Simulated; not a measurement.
# Anchor groups on oligofuran 2 between Au (111), adatom

How much does the anchor group change the conductance?

How it was computed: unnamed code, plane waves with PAW datasets, PBE, no spin-orbit coupling. The bridge and the tips are relaxed, the rest of the electrodes held; T(E) comes from matching to semi-infinite leads, and G is the program's own average at 300 K. Faces are 3×3 cells of 74 metal atoms in all. The error column is the largest term of the program's estimate.

The runs side by side:

```tsv
ends	G (G₀)	error term of G (%)	angle between ring planes (°)
methyl sulfide ends	0.028	64	0
direct metal-carbon ends	0.37	46	0
thiolate ends	0.70	47	12
```

What this shows: The conductance runs from 0.028 G₀ (methyl sulfide ends) to 0.70 G₀ (thiolate ends), a factor of 25.

What the numbers leave out: One built geometry a row, whose anchor torsions and contact lengths can move G severalfold; rows with an error term over 50 % are rough, and junctions over 400 %, saturated chains with a gauche kink, phenylene ethynylenes twisted by over 30°, acetylide ends, chain electrodes and runs without the program's own G are left out. Semilocal functionals put frontier levels too near the Fermi level, so values are too high as a rule, most of all where a resonance reaches the Fermi level. No row is spin-polarised. Runs on some systems are kept out of this data set and are not in the table, so it may lack members of the series.

Measured cost of this study's runs, whether or not they are used above (SCF, transmission and DOS, PBE, k-mesh 4×4×1, cutoff 420 eV), all on 1 × NVIDIA GB200 (shared by up to 2 runs) with 16 threads of Arm Neoverse V2, shared host:

| formula | atoms | wall time |
| --- | --- | --- |
| H5Au37C5SO | 98 | 3.5 min |
| H2Au37C4O | 88 | 3.2 min |
| H2Au37C4SO | 90 | 3.9 min |

[Logs are printed without paths, hosts, clocks, repeated set-up lines and the standing remarks that a program may print on its own settings, such as how far it seeks lower states.]
